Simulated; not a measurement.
## Electron–phonon scattering in SrGePd in the AlB2 type

Aim: how strongly do electrons couple to phonons in SrGePd in the AlB2 type, and what resistivity does that give?

Method: DFT PBE, scalar-relativistic, plane waves, PAW; PAW set soft_1.

Most raw output is cut from this account.

The structure was built from a prototype and need not be the compound's stable phase.

### 1. The starting structure

It takes space group P-6m2 (No. 187, hexagonal). The conventional cell has a = 4.685 Å, b = 4.685 Å, c = 4.919 Å, α = 90.00°, β = 90.00°, γ = 120.00°. Nearest to Sr lie 6 Ge at 3.66 Å and 6 Pd at 3.66 Å. Nearest to Ge lie 3 Pd at 2.70 Å and 6 Sr at 3.66 Å. Pd has 3 Ge at 2.70 Å and 6 Sr at 3.66 Å nearest. Farther neighbours are not listed.

### 2. Rough relaxation

The start is far from rest, so a relaxation with loose thresholds does the first part.

File input.yaml:

```yaml
crystal:
  lattice:
    - [4.68495, 0.0, 0.0]
    - [-2.34247, 4.05728, 0.0]
    - [0.0, 0.0, 4.9192]
  atoms:
    - { symbol: Sr, position: [0.0, 0.0, 0.0] }
    - { symbol: Ge, position: [0.33333333, 0.66666667, 0.5] }
    - { symbol: Pd, position: [0.66666667, 0.33333333, 0.5] }
kpoints:
  mp_grid: { grid: [6, 6, 4] }
hamiltonian:
  xc: pbe
  pseudopotentials: { kind: paw, paw: { folder: soft_1 } }
scf:
  occupations: { method: gaussian, width: 0.1 }
output:
  forces: true
  stress: true
  eigenvalues: true
relax:
  adjacent_minimum: "off"
  f_tol: 0.05
  max_steps: 80
  cell: { stress_tol: 0.5 }
```

On the command line:

```sh
$ dft run input.yaml --threads 4 --pin off --max-ram 12288MiB --backend cpu --events-out ev --progress --plain --runs-dir out
```

It took 10 s on 4 threads of Arm Neoverse V1, shared host; peak memory 0.45 GiB; 37 s of CPU time.

The steps of the relaxation:

| step | energy less that of the first step (eV) | largest force component (eV/Å) | pressure (GPa) | volume (Å³) |
| --- | --- | --- | --- | --- |
| 1 | 0.0000 | 0.0000 | -8.39 | 93.50 |
| 2 | -0.5135 | 0.0000 | -4.90 | 82.27 |
| 3 | -0.6128 | 0.0000 | 2.87 | 72.18 |
| 4 | -0.6424 | 0.0000 | -0.36 | 75.14 |
| 5* | -0.6398 | 0.0000 | -0.35 | 75.14 |

Relaxation steps marked * repeat the geometry before them on a plane-wave basis chosen anew for their cell, so energy and pressure can jump there.

Forces are held to the 12 operations that the run works with; a distortion that breaks them can't arise in this run.

| conventional cell, symmetrised | before | after | change |
| --- | --- | --- | --- |
| a (Å) | 4.685 | 4.317 | -7.8 % |
| b (Å) | 4.685 | 4.317 | -7.8 % |
| c (Å) | 4.919 | 4.654 | -5.4 % |
| volume (Å³/atom) | 31.17 | 25.05 | -19.6 % |

Final coordinates:

```cif
data_structure
_symmetry_space_group_name_H-M 'P 1'
_symmetry_Int_Tables_number 1
_cell_length_a 4.3174
_cell_length_b 4.3174
_cell_length_c 4.6544
_cell_angle_alpha 90.000
_cell_angle_beta 90.000
_cell_angle_gamma 120.000
_cell_volume 75.14
loop_
_atom_site_label
_atom_site_type_symbol
_atom_site_fract_x
_atom_site_fract_y
_atom_site_fract_z
_atom_site_occupancy
Sr1 Sr 0.00000 0.00000 0.00000 1
Ge2 Ge 0.33333 0.66667 0.50000 1
Pd3 Pd 0.66667 0.33333 0.50000 1
```

This step gave:

| Quantity | Value |
| --- | --- |
| pressure | -0.3548 GPa |
| volume per atom | 25.05 Å³/atom |
| metallic on mesh | yes |
| gap on the k-mesh | 0 eV |

The largest force is now zero by symmetry and the largest stress component 0.42 GPa.

### 3. Relaxation

Lattice constant and positions set the bands and the force constants, so the cell is relaxed first.

input.yaml, the sections that differ from step 2:

```yaml
crystal:
  lattice:
    - [4.317435721, -2.6603e-06, 0.0]
    - [-2.1587155566, 3.7390103438, 0.0]
    - [0.0, 0.0, 4.6544320122]
  atoms:
    - { symbol: Sr, position: [0.0, 0.0, 0.0] }
    - { symbol: Ge, position: [0.3333333333, 0.6666666667, 0.5] }
    - { symbol: Pd, position: [0.6666666667, 0.3333333333, 0.5] }
kpoints:
  mp_grid: { grid: [9, 9, 6] }
relax:
  adjacent_minimum: "off"
  f_tol: 0.005
  max_steps: 80
  cell: { stress_tol: 0.05 }
# hamiltonian, scf, output: as in step 2
```

It took 21 s on 4 threads; peak memory 0.48 GiB.

Step by step:

| step | energy less that of the first step (eV) | largest force component (eV/Å) | pressure (GPa) | volume (Å³) |
| --- | --- | --- | --- | --- |
| 1 | 0.0000 | 0.0000 | -0.27 | 75.14 |
| 2 | -0.0077 | 0.0000 | 0.07 | 74.28 |
| 3 | -0.0105 | 0.0000 | -0.29 | 74.26 |
| 4 | -0.0115 | 0.0000 | 0.23 | 73.30 |
| 5 | -0.0116 | 0.0000 | 0.00 | 73.60 |
| 6 | -0.0115 | 0.0000 | 0.00 | 73.60 |

The log counts 1 steps on a newly chosen plane-wave basis, not all of them marked here; energy and pressure can jump at such steps.

| conventional cell, symmetrised | before | after | change |
| --- | --- | --- | --- |
| a (Å) | 4.317 | 4.369 | +1.2 % |
| b (Å) | 4.317 | 4.369 | +1.2 % |
| c (Å) | 4.654 | 4.453 | -4.3 % |
| volume (Å³/atom) | 25.05 | 24.53 | -2.0 % |

Final coordinates:

```xyz
3
Lattice="4.3686 0.0000 0.0000 -2.1843 3.7833 0.0000 0.0000 0.0000 4.4533" Properties=species:S:1:pos:R:3 pbc="T T T"
Sr    0.0000    0.0000    0.0000
Ge    0.0000    2.5222    2.2267
Pd    2.1843    1.2611    2.2267
```

Numbers from this step:

- pressure: 9.02e-4 GPa
- volume per atom: 24.53 Å³/atom

The largest force is now zero by symmetry and the largest stress component 0.012 GPa.

### 4. Tight relaxation

No force is left; the cell is relaxed once more with another smearing and tight thresholds.

input.yaml, the sections that differ from step 3:

```yaml
crystal:
  lattice:
    - [4.3686311063, -2.6919e-06, 0.0]
    - [-2.1843132219, 3.7833468637, 0.0]
    - [0.0, 0.0, 4.4533139583]
  atoms:
    - { symbol: Sr, position: [0.0, 0.0, 0.0] }
    - { symbol: Ge, position: [0.3333333333, 0.6666666667, 0.5] }
    - { symbol: Pd, position: [0.6666666667, 0.3333333333, 0.5] }
scf:
  occupations: { method: methfessel_paxton, width: 0.2 }
relax:
  adjacent_minimum: "off"
  f_tol: 0.001
  max_steps: 60
  cell: { stress_tol: 0.01 }
# kpoints, hamiltonian, output: as in step 3
```

Wall time 17 s (4 threads); peak memory 0.47 GiB; 64 s of CPU time.

The steps of the relaxation:

| step | energy less that of the first step (eV) | largest force component (eV/Å) | pressure (GPa) | volume (Å³) |
| --- | --- | --- | --- | --- |
| 1 | 0.0000 | 0.0000 | -0.01 | 73.60 |
| 2 | 0.0000 | 0.0000 | 0.00 | 73.58 |
| 3 | 0.0000 | 0.0000 | -0.01 | 73.56 |
| 4 | 0.0000 | 0.0000 | 0.00 | 73.56 |
| 5 | 0.0000 | 0.0000 | 0.00 | 73.56 |

The log counts 1 steps on a newly chosen plane-wave basis, not all of them marked here; energy and pressure can jump at such steps.

| conventional cell, symmetrised | before | after | change |
| --- | --- | --- | --- |
| a (Å) | 4.369 | 4.370 | +0.0 % |
| b (Å) | 4.369 | 4.370 | +0.0 % |
| c (Å) | 4.453 | 4.448 | -0.1 % |
| volume (Å³/atom) | 24.53 | 24.52 | -0.1 % |

Final coordinates:

```
Sr Ge Pd
1.0
     4.36980    0.00000    0.00000
    -2.18490    3.78436    0.00000
     0.00000    0.00000    4.44799
Sr Ge Pd
1 1 1
Direct
  0.00000 0.00000 0.00000
  0.33333 0.66667 0.50000
  0.66667 0.33333 0.50000
```

Numbers from this step:

- pressure: 0.001768 GPa
- volume per atom: 24.52 Å³/atom

The largest force is now zero by symmetry and the largest stress component 0.0019 GPa, small enough for phonons.

### 5. Phonons by linear response: q 2×2×2, k 4×4×4

Before any scattering is computed, the phonons show whether the structure is a minimum.

File input.yaml:

```yaml
crystal:
  lattice:
    - [4.3697989, -2.6926e-06, 0.0]
    - [-2.1848971181, 3.7843582031, 0.0]
    - [0.0, 0.0, 4.447991739]
  atoms:
    - { symbol: Sr, position: [0.0, 0.0, 0.0] }
    - { symbol: Ge, position: [0.3333333333, 0.6666666667, 0.5] }
    - { symbol: Pd, position: [0.6666666667, 0.3333333333, 0.5] }
kpoints:
  mp_grid: { grid: [4, 4, 4] }
hamiltonian:
  xc: pbe
  pseudopotentials: { kind: paw, paw: { folder: soft_1 } }
scf:
  occupations: { method: methfessel_paxton, width: 0.2 }
output:
  eigenvalues: true
phonons:
  method: dfpt
  qmesh: [2, 2, 2]
  temperatures: { t_max: 1000, t_step: 50 }
  qpath:
    path:
      - [[0.0, 0.0, 0.0], [0.5, 0.0, 0.0], [0.33333333, 0.33333333, 0.0], [0.0, 0.0, 0.0], [0.0, 0.0, 0.5], [0.5, 0.0, 0.5], [0.33333333, 0.33333333, 0.5], [0.0, 0.0, 0.5]]
      - [[0.5, 0.0, 0.5], [0.5, 0.0, 0.0]]
      - [[0.33333333, 0.33333333, 0.5], [0.33333333, 0.33333333, 0.0]]
    npoints: 10
```

The job ended after 52 s (4 threads; peak memory 0.57 GiB; 3.3 min of CPU time).

Numbers from this step:

```
share of imaginary modes in the plain interpolation between solved wavevectors : 0.0169
highest frequency, solved or plainly interpolated                              : 202.7 cm⁻¹
```

Solved on the 2×2×2 mesh alone; all other wavevectors are interpolated. The phonon branches at the labelled points (cm⁻¹):

| point | branch 1 | branch 2 | branch 3 | branch 4 | branch 5 | branch 6 | branch 7 | branch 8 | branch 9 |
| --- | --- | --- | --- | --- | --- | --- | --- | --- | --- |
| Γ | 0 | 0 | 0 | 100 | 100 | 105 | 135 | 178 | 178 |
| halfway | 49 | 51 | 90 | 94 | 96 | 98 | 126 | 183 | 185 |
| M | 69 | 77 | 85 | 91 | 92 | 111 | 129 | 188 | 191 |
| halfway | 72 | 77 | 88 | 91 | 96 | 108 | 129 | 185 | 196 |
| K | 74 | 77 | 92 | 94 | 97 | 101 | 129 | 184 | 198 |
| halfway | 55 | 58 | 90 | 94 | 97 | 102 | 123 | 182 | 189 |
| Γ | 0 | 0 | 0 | 100 | 100 | 105 | 135 | 178 | 178 |
| halfway | 36 | 36 | 49 | 80 | 93 | 93 | 121 | 176 | 176 |
| A | -20 | 61 | 61 | 78 | 78 | 80 | 110 | 173 | 173 |
| halfway | -27 | 64 | 67 | 78 | 87 | 105 | 112 | 179 | 180 |
| L | -23 | 53 | 72 | 95 | 96 | 104 | 120 | 188 | 190 |
| halfway | -19 | 50 | 66 | 98 | 101 | 110 | 118 | 178 | 199 |
| H | -8 | 45 | 63 | 100 | 108 | 113 | 115 | 174 | 203 |
| halfway | -27 | 61 | 65 | 83 | 91 | 108 | 113 | 176 | 187 |
| A | -20 | 61 | 61 | 78 | 78 | 80 | 110 | 173 | 173 |
| jump to L | -23 | 53 | 72 | 95 | 96 | 104 | 120 | 188 | 190 |
| halfway | 58 | 65 | 71 | 93 | 100 | 102 | 125 | 189 | 189 |
| M | 69 | 77 | 85 | 91 | 92 | 111 | 129 | 188 | 191 |
| jump to H | -8 | 45 | 63 | 100 | 108 | 113 | 115 | 174 | 203 |
| halfway | 62 | 62 | 68 | 101 | 101 | 105 | 125 | 179 | 201 |
| K | 74 | 77 | 92 | 94 | 97 | 101 | 129 | 184 | 198 |

Lowest modes at the softest wavevector of the mesh. Modes at q = (0.500, 0.500, 0.500), with each element's share of the kinetic energy (negative means imaginary):

| mode | frequency (cm⁻¹) | Sr % | Ge % | Pd % |
| --- | --- | --- | --- | --- |
| 1 | -23.4 | 5 | 76 | 19 |
| 2 | 53.3 | 17 | 10 | 73 |
| 3 | 72.4 | 0 | 26 | 74 |
| 4 | 95.1 | 100 | 0 | 0 |
| 5 | 96.1 | 90 | 10 | 0 |
| 6 | 104.2 | 1 | 8 | 91 |

Displacements in mode 1 (-23.4 cm⁻¹), the largest set to 1, in the home cell:
```
Sr1  0.20 -0.11  0.00
Ge2  0.00  0.00 -1.00
Pd3  0.00  0.00 -0.41
```

Displacements in mode 5 (96.1 cm⁻¹), the largest set to 1, in the home cell:
```
Sr1  0.00  0.00  1.00
Ge2 -0.31  0.18  0.00
Pd3 -0.01  0.01  0.00
```

Among the solved wavevectors the lowest mode, translations apart, is -23.4 cm⁻¹, imaginary.

### 6. Phonons by linear response: q 3×3×2, k 6×6×6

An imaginary mode on so few k-points may come from the sampling, so the phonons are repeated with another q and k mesh.

input.yaml, as its differences from that of step 5:

```diff
@@ -10,3 +10,3 @@
 kpoints:
-  mp_grid: { grid: [4, 4, 4] }
+  mp_grid: { grid: [6, 6, 6] }
 hamiltonian:
@@ -20,3 +20,3 @@
   method: dfpt
-  qmesh: [2, 2, 2]
+  qmesh: [3, 3, 2]
   temperatures: { t_max: 1000, t_step: 50 }
```

It took 3.9 min on 4 threads; peak memory 0.97 GiB.

This step gave:

| Property | Result |
| --- | --- |
| zero point energy | 0.06030 eV/cell |
| share of imaginary modes in the plain interpolation between solved wavevectors | 0 |
| highest frequency, solved or plainly interpolated | 199.5 cm⁻¹ |
| Debye temperature (second moment) | 220 K |

Solved on the 3×3×2 mesh alone; all other wavevectors are interpolated. The phonon branches at the labelled points (cm⁻¹):

| point | branch 1 | branch 2 | branch 3 | branch 4 | branch 5 | branch 6 | branch 7 | branch 8 | branch 9 |
| --- | --- | --- | --- | --- | --- | --- | --- | --- | --- |
| Γ | 0 | 0 | 0 | 86 | 105 | 105 | 128 | 200 | 200 |
| halfway | 45 | 45 | 84 | 86 | 101 | 106 | 121 | 186 | 195 |
| M | 57 | 74 | 84 | 92 | 100 | 110 | 127 | 168 | 193 |
| halfway | 48 | 78 | 84 | 91 | 99 | 108 | 127 | 171 | 192 |
| K | 32 | 82 | 86 | 93 | 97 | 105 | 125 | 173 | 191 |
| halfway | 48 | 52 | 83 | 92 | 102 | 106 | 119 | 182 | 195 |
| Γ | 0 | 0 | 0 | 86 | 105 | 105 | 128 | 200 | 200 |
| halfway | 38 | 38 | 54 | 74 | 97 | 97 | 123 | 197 | 197 |
| A | 58 | 63 | 63 | 82 | 82 | 86 | 112 | 195 | 195 |
| halfway | 47 | 67 | 72 | 77 | 89 | 112 | 122 | 188 | 191 |
| L | 35 | 66 | 70 | 93 | 100 | 120 | 122 | 179 | 188 |
| halfway | 27 | 61 | 66 | 99 | 102 | 118 | 120 | 174 | 192 |
| H | 14 | 52 | 66 | 103 | 106 | 117 | 117 | 169 | 195 |
| halfway | 43 | 65 | 69 | 83 | 92 | 114 | 123 | 185 | 192 |
| A | 58 | 63 | 63 | 82 | 82 | 86 | 112 | 195 | 195 |
| jump to L | 35 | 66 | 70 | 93 | 100 | 120 | 122 | 179 | 188 |
| halfway | 56 | 64 | 75 | 92 | 103 | 111 | 126 | 174 | 191 |
| M | 57 | 74 | 84 | 92 | 100 | 110 | 127 | 168 | 193 |
| jump to H | 14 | 52 | 66 | 103 | 106 | 117 | 117 | 169 | 195 |
| halfway | 44 | 55 | 74 | 102 | 104 | 107 | 123 | 171 | 193 |
| K | 32 | 82 | 86 | 93 | 97 | 105 | 125 | 173 | 191 |

Lowest modes at the softest wavevector of the mesh. The modes at q = (0.333, 0.333, 0.500) (shares of kinetic energy by element, %):

| mode | frequency (cm⁻¹) | Sr % | Ge % | Pd % |
| --- | --- | --- | --- | --- |
| 1 | 14.5 | 24 | 76 | 0 |
| 2 | 52.4 | 0 | 36 | 64 |
| 3 | 66.2 | 15 | 0 | 85 |
| 4 | 103.4 | 94 | 4 | 2 |
| 5 | 105.7 | 85 | 0 | 15 |
| 6 | 116.9 | 0 | 0 | 100 |

Displacements in mode 1 (14.5 cm⁻¹), the largest set to 1, in the home cell (x, y, z of the real part, then of the imaginary part):
```
Sr1  0.00 -0.36  0.00  0.36  0.00  0.00
Ge2  0.00  0.00 -1.00  0.00  0.00  0.00
Pd3  0.00  0.00  0.00  0.00  0.00  0.00
```

Displacements in mode 3 (66.2 cm⁻¹), the largest set to 1, in the home cell (x, y, z of the real part, then of the imaginary part):
```
Sr1 -0.28 -0.16  0.00 -0.16  0.28  0.00
Ge2  0.00  0.00  0.00  0.00  0.00  0.00
Pd3  0.00  0.00 -1.00  0.00  0.00  0.00
```

Among the solved wavevectors the lowest mode, translations apart, is 14.5 cm⁻¹, so these are real on this k mesh. This mesh lacks the wavevector at which the coarser one was unstable.

### 7. Resistivity: q 3×3×2, k 6×6×6, scattering 8×8×8

Phonons, couplings and the Boltzmann equation in one run.

input.yaml, as its differences from that of step 6:

```diff
@@ -28 +28,5 @@
     npoints: 10
+  electrical_resistivity:
+    mesh: [8, 8, 8]
+    temperatures: [20.0, 50.0, 77.0, 100.0, 150.0, 200.0, 300.0, 400.0, 600.0, 800.0]
+  superconductivity: { mesh: [8, 8, 8] }
```

Elapsed: 11 min, on 4 threads; peak memory 4.1 GiB; 41 min of CPU time.

Numbers from this step:

* resistivity at 300 K: 52.79 μΩ cm, mean of the axes
* coupling constant λ: 0.9395
* density of states at the Fermi level: 1.038 states/eV a spin and cell
* log mean phonon energy ħω_log: 7.11 meV
* transport coupling constant λ_tr: 0.8988, 0.8988, 1.375 (xx, yy, zz)
* Drude plasma energy: 5.919, 5.919, 3.929 eV (xx, yy, zz)
* resistivity times mean free path: 10.54, 10.54, 14.51 × 10⁻¹⁶ Ω m² (xx, yy, zz)
* second-moment phonon energy ħω₂: 9.63 meV

Some points of the scattering mesh along the symmetry lines, up to three branches each (those of largest λ), at most 39 rows; the frequencies are those of the scattering step, which can differ from the solved and plainly interpolated ones; single rows converge slowly. Mode couplings:

| q1 | q2 | q3 | branch | ħω (meV) | λ_q | half width (meV) |
| --- | --- | --- | --- | --- | --- | --- |
| 0.375 | 0.25 | 0 | 1 | 4.67 | 1.02 | 0.0728 |
| 0.375 | 0.25 | 0 | 3 | 10.5 | 0.119 | 0.0427 |
| 0.375 | 0.25 | 0 | 4 | 11.47 | 0.0663 | 0.0284 |
| 0 | 0 | 0.25 | 3 | 6.75 | 0.109 | 0.0161 |
| 0 | 0 | 0.25 | 4 | 9.21 | 0.123 | 0.0341 |
| 0 | 0 | 0.25 | 7 | 15.2 | 0.0632 | 0.0476 |
| 0.375 | 0 | 0.5 | 1 | 4.82 | 1.24 | 0.0938 |
| 0.375 | 0 | 0.5 | 2 | 8.15 | 0.166 | 0.036 |
| 0.375 | 0 | 0.5 | 4 | 11.21 | 0.0521 | 0.0214 |
| 0 | 0 | 0.5 | 1 | 7.24 | 0.715 | 0.122 |
| 0 | 0 | 0.5 | 7 | 13.92 | 0.113 | 0.0713 |
| 0 | 0 | 0.5 | 8 | 24.14 | 0.0513 | 0.0974 |
| 0.5 | 0 | 0 | 3 | 10.36 | 0.104 | 0.0365 |
| 0.5 | 0 | 0 | 5 | 12.42 | 0.157 | 0.0787 |
| 0.5 | 0 | 0 | 7 | 15.77 | 0.0678 | 0.0549 |

The self-energy step met imaginary modes, so this run fell back to plain Fourier phonons and is not comparable with runs that kept it. By its own test the run is not converged in the mesh. λ = 0.940 and 52.8 μΩ cm at 300 K. The run's own test puts 58 % between its two finest meshes on the component of the resistivity at 300 K that moves most, so it is not converged. By the run's own test λ moves by 10 % between its two finest scattering meshes. A coarser mesh gave an imaginary mode at a wavevector that this mesh lacks.

### 8. Coupling and resistivity: scattering mesh 18×18×12

The next rung changes the scattering mesh, which samples the Fermi surface.

input.yaml, as its differences from that of step 7:

```diff
@@ -29,4 +29,4 @@
   electrical_resistivity:
-    mesh: [8, 8, 8]
+    mesh: [18, 18, 12]
     temperatures: [20.0, 50.0, 77.0, 100.0, 150.0, 200.0, 300.0, 400.0, 600.0, 800.0]
-  superconductivity: { mesh: [8, 8, 8] }
+  superconductivity: { mesh: [18, 18, 12] }
```

Elapsed: 12 min, on 4 threads; peak memory 4.1 GiB.

Numbers from this step:

| Property | Result |
| --- | --- |
| resistivity at 300 K | 49.87 μΩ cm, mean of the axes |
| coupling constant λ | 1.025 |
| density of states at the Fermi level | 1.095 states/eV a spin and cell |
| log mean phonon energy ħω_log | 6.966 meV |
| transport coupling constant λ_tr | 0.9872, 0.9872, 1.395 (xx, yy, zz) |
| Drude plasma energy | 5.745, 5.745, 4.291 eV (xx, yy, zz) |
| resistivity times mean free path | 11.06, 11.06, 11.79 × 10⁻¹⁶ Ω m² (xx, yy, zz) |
| second-moment phonon energy ħω₂ | 9.399 meV |

The self-energy step met imaginary modes, so this run fell back to plain Fourier phonons and is not comparable with runs that kept it. By its own test the run is not converged in the mesh. λ = 1.02 and 49.9 μΩ cm at 300 K, against 0.940 and 52.8 in the run with q 3×3×2, k 6×6×6, scattering 8×8×8 (+9.1 % and -5.5 %). The run's own test puts 19 % between its two finest meshes on the component of the resistivity at 300 K that moves most, more than that change. By the run's own test λ moves by 14 % between its two finest scattering meshes. A coarser mesh gave an imaginary mode at a wavevector that this mesh lacks.

(Part 1 of 2 ends here.)

[Logs are printed without paths, hosts, clocks, repeated set-up lines and the standing remarks that a program may print on its own settings, such as how far it seeks lower states.]

[Hosts, paths, dates, database ids (printed as entryN), source tags and the programs' standing remarks are cut or masked in the printed files.]
